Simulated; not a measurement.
Computed results, one entry a study.

**Na3P (model cell, started as anti-ReO3 type): the cell at rest**

Symmetry: Pm-3m, No. 221, cubic system. The conventional cell has a = 5.462 Å, b = 5.462 Å, c = 5.462 Å, α = 90.00°, β = 90.00°, γ = 90.00°. Nearest to P lie 6 Na at 2.73 Å. Nearest to Na lie 2 P at 2.73 Å. Farther neighbours are not listed.

* method: DFT PBEsol, scalar-relativistic, plane waves, PAW; PAW set soft_1
* program: unnamed code
* settings of one run: cutoff 420 eV, 10×10×10 k-mesh, fixed occupations, PAW set soft 1
* cost: 4 runs, 13 s in all on 4 threads of Arm Neoverse V2, shared host (the runs of this entry)
* notes: The structure was built from a prototype and need not be the compound’s stable phase. The PAW files were made for PBE and serve the other functionals too. The starting cell was built on a prototype and not taken from a measurement, so the phase need not exist.
* space group after relaxation (within 0.01 Å): Pm-3m
* lattice constant a: 5.462 Å
* lattice constant b: 5.462 Å
* lattice constant c: 5.462 Å
* volume per atom: 40.7 Å³
* gap on the k-mesh: 0.338 eV

The forces vanish by symmetry and the pressure is -0.001 GPa, within the tolerances set. The cell now holds 40.73 Å³/atom. The relaxation keeps the symmetry of its start, so it says nothing on stability against lower symmetry.

[Hosts, paths, dates, database ids (printed as entryN), source tags and the programs' standing remarks are cut or masked in the printed files.]
